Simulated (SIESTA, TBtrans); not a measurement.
# 5 layers of LiF(001) between ordered CoFe, Fe at both faces (100) leads (relaxed at zero bias, lead layers held): electron transport, part 5 of 5

Aim: how much does the transmission of 5 layers of LiF(001) between ordered CoFe, Fe at both faces (100) leads (relaxed at zero bias, lead layers held) hang on the level of theory, and what does each level cost? The current runs along the third cell vector; the first and last atoms are layers of the leads.

SIESTA 5.4.2 and TBtrans 5.4.2; PBE, numerical atomic orbitals (DZP), PseudoDojo norm-conserving files converted to PSML; other levels are named step by step (the session's first sound run).

So far, conductance (G₀): step 5 (transmission at zero bias, case PBE, DZP, periodic) 5.2e-6.

## (7) Transmission at zero bias, case basis SZP

This step: PBE, numerical atomic orbitals (SZP), PseudoDojo norm-conserving files converted to PSML; Hamiltonian of the periodic cell between leads' self-energies (TBtrans 5.4.2).

Input file TBT.fdf:

```
TS.Voltage 0 eV
TBT.HS DEV.TSHS
%block TBT.k
  18 0 0 0.0
  0 18 0 0.0
  0 0 1 0.0
%endblock TBT.k
%block TBT.Contour.line
  from -1.02 eV to 1.02 eV
  delta 0.04 eV
  method mid-rule
%endblock TBT.Contour.line
TBT.T.Bulk true
TBT.DOS.Gf true
TBT.T.Eig 0
TBT.Elecs.Eta 0.0001 eV
%include DEV.fdf
```

Command:

```console
$ OMP_NUM_THREADS=1 mpirun -n 4 tbtrans TBT.fdf > szp.tbt0.out
```

Output:

```text
[set-up: chosen lines alone; mixer, timer, moment and ruler lines and repeats of a warning are left out throughout]
                           *  WELCOME TO TBtrans  *
reinit: Reading from file TBT.fdf
reinit: System Label: DEV
tbt: Number of transport k-points = 164
tbt: Electronic temperature (reference)             =  300.0000 K
tbt: No applied bias
tbt:           >> Electrodes <<
tbt: >> Left
tbt:   Chemical shift                               =    0.000000 eV
tbt:   Electronic temperature                       =  300.000000 K
[...]
Left principal cell is perfect!
 Right principal cell is perfect!
Region (15): [A]-device
  [ 7 -- 21 ]
  [ 1 -- 6 ]
  [ 22 -- 27 ]
  [ 18 -- 21 ]
Region (3): [TRI] device region
tbt: [memory] sum of electrode and sparse: 7.194 MB
tbt: Estimated file size of DEV.TBT_UP.nc: 9.391 MB
[...]
Currents (ensure entire Fermi function window):
Left -> Right, V [V] / I [A]:  0.00000     V /  0.00000     A
Left -> Right, V [V] / P [W]:  0.00000     V /  0.00000     W
[...]
tbt: Estimated file size of DEV.TBT_DN.nc: 9.391 MB
[...]
Currents (ensure entire Fermi function window):
Left -> Right, V [V] / I [A]:  0.00000     V /  0.00000     A
Left -> Right, V [V] / P [W]:  0.00000     V /  0.00000     W
```

Elapsed: 3.4 min, on 4 MPI ranks of Arm Neoverse V1, shared host; peak memory 0.27 GiB.

Numbers from this step:

```yaml
transmission_of_spin_up: 4.18e-7
transmission_of_spin_down: 2.27e-5
open_channels_spin_up: 1.219
open_channels_spin_down: 0.6681
conductance: 3.19e-6 G₀
conductance_per_area: 3.02e9 S/m²
```

Each spin. Transmission against energy, zero at the Fermi level:

```
energy (eV)      up     down
     -1.000  6.8e-7   1.7e-6
     -0.920  8.6e-7   2.8e-6
     -0.880  8.5e-7   2.3e-6
     -0.840  8.9e-7   3.5e-6
     -0.800  3.7e-7   3.9e-6
     -0.760  1.0e-6   1.4e-8
     -0.720  4.6e-7  2.0e-10
     -0.640  4.0e-7  1.6e-10
     -0.600  3.8e-7  2.3e-11
     -0.520  3.7e-7   1.4e-9
     -0.440  3.8e-7   4.3e-9
     -0.360  4.0e-7   5.8e-9
     -0.320  4.9e-7   3.8e-9
     -0.240  6.6e-7   2.1e-8
     -0.200  1.1e-6   4.7e-7
     -0.160  3.7e-7   5.7e-7
     -0.120  3.7e-7   3.0e-7
     -0.040  4.1e-7   7.0e-7
      0.000  4.2e-7   2.3e-5
      0.040  4.3e-7   8.5e-7
      0.120  4.7e-7   5.9e-7
      0.160  4.1e-7   7.0e-7
      0.240  4.8e-7   6.3e-7
      0.320  5.2e-7   6.8e-7
      0.360  4.8e-7   7.1e-7
      0.440  5.4e-7   8.9e-7
      0.520  7.3e-7   5.9e-7
      0.600  4.9e-7   5.2e-7
      0.640  5.0e-7   8.2e-7
      0.720  5.3e-7   1.1e-6
      0.800  5.9e-7   5.2e-6
      0.880  6.3e-7   2.1e-5
      0.920  6.0e-7   3.8e-5
      1.000  6.5e-7   3.8e-5
```

The conductance is 3.2e-6 G0, 0.61 times that of the case PBE, DZP, periodic. That is a thermal mean; T at the Fermi level itself gives 1.2e-5 G0, and T(E) is not smooth near it. One point of the energy grid, at -0.00 eV, carries about 82 % of the thermally weighted sum, so the grid doesn't resolve T(E) there and the value is uncertain. Per area that is a resistance of 331 Ω µm².

## (8) The ladder of levels

This step: transmission of one junction over levels of basis, functional and code, with cost (SIESTA post-processed).

The levels are set side by side. They share one geometry, unless a row names other leads, so they differ by the settings that each row names.

Times from shared hosts. Ladder, by row:

| level | program | T at E_F, sum over listed spins | conductance (G0) | r.m.s. of T(E) from the first row | core-minutes, all zero-bias steps |
| --- | --- | --- | --- | --- | --- |
| PBE, DZP, periodic | TBtrans | 6.67e-6 | 5.22e-6 | 0 | 95.65 |
| basis SZP | TBtrans | 2.31e-5 | 3.19e-6 | 3.28e-5 | 37.18 |

1e-10 stands for smaller values and for energies where a level's lead has no channel. The transmission by energy, zero at the Fermi level:

```csv
energy (eV),"PBE, DZP, periodic",basis SZP
-1.000,1.0e-6,2.4e-6
-0.920,1.6e-6,3.7e-6
-0.800,1.6e-6,4.3e-6
-0.720,1.9e-6,4.6e-7
-0.600,2.4e-6,3.8e-7
-0.520,3.3e-6,3.8e-7
-0.440,2.1e-6,3.9e-7
-0.320,2.2e-6,4.9e-7
-0.240,2.4e-6,6.8e-7
-0.160,3.2e-6,9.4e-7
-0.040,7.8e-6,1.1e-6
0.000,6.7e-6,2.3e-5
0.040,6.6e-6,1.3e-6
0.080,6.5e-5,8.9e-7
0.160,6.2e-5,1.1e-6
0.240,4.4e-5,1.1e-6
0.320,2.6e-5,1.2e-6
0.440,2.4e-5,1.4e-6
0.480,4.3e-5,1.9e-6
0.520,2.6e-5,1.3e-6
0.600,8.3e-5,1.0e-6
0.720,2.8e-5,1.7e-6
0.800,4.4e-5,5.8e-6
0.920,3.4e-5,3.9e-5
1.000,2.7e-5,3.8e-5
```

## (9) Results

```
conductance, PBE, DZP, periodic                                                      : 5.2e-6 G₀
conductance, basis SZP                                                               : 3.2e-6 G₀
largest force component left on a free atom in the relaxation shown, at its settings : 0.0718 eV/Å
```

In words: The conductance is 5.2e-6 G0 by PBE, DZP, periodic and spans 3.2e-6 (basis SZP) to 5.2e-6 G0 (PBE, DZP, periodic) over the 2 levels of the ladder counted here; side tests aren't counted. So the choice matters moderately. In the case PBE, DZP, periodic the junction passes 5.4e-4 % of what the lead's channels allow, which is tunnelling. A band edge or a sharp feature lies within a few thermal energies of the Fermi level, so the conductance differs from T(E_F), and it and the thermopower move with small shifts of the levels. Its spin polarisation (up − down)/(up + down) at the Fermi level is -29 %, and it runs from -44 to 78 % within 0.08 eV. Among rungs that give a conductance the cost spans 37 to 96 core-minutes on shared hosts, where costs within about 30 % count as alike and the number of cycles enters too; no other level comes within 10 % of the conductance by PBE, DZP, periodic. In the case basis SZP T(E), summed over spins, doesn't run one way near the Fermi level; it lies from 8.9e-7 to 2.3e-5 within 0.08 eV. The transverse mesh and the energy step were not refined, so the conductance is not shown to be converged. The barrier is strained to the lead's lattice, with one termination and registry; semilocal functionals give it too small a gap. Of the session's 8 records, 1 is not shown: repeated electrode runs and relaxations, cycles of the same form as earlier ones, some side tests of settings, or summaries that rest on unsound runs.

[Logs are printed without paths, hosts, clocks, repeated set-up lines and the standing remarks that a program may print on its own settings, such as how far it seeks lower states.]

[Hosts, paths, dates, database ids (printed as entryN), source tags and the programs' standing remarks are cut or masked in the printed files.]

[The hand estimate by Mott's formula is printed only where it lies within 25 % of the full integral.]
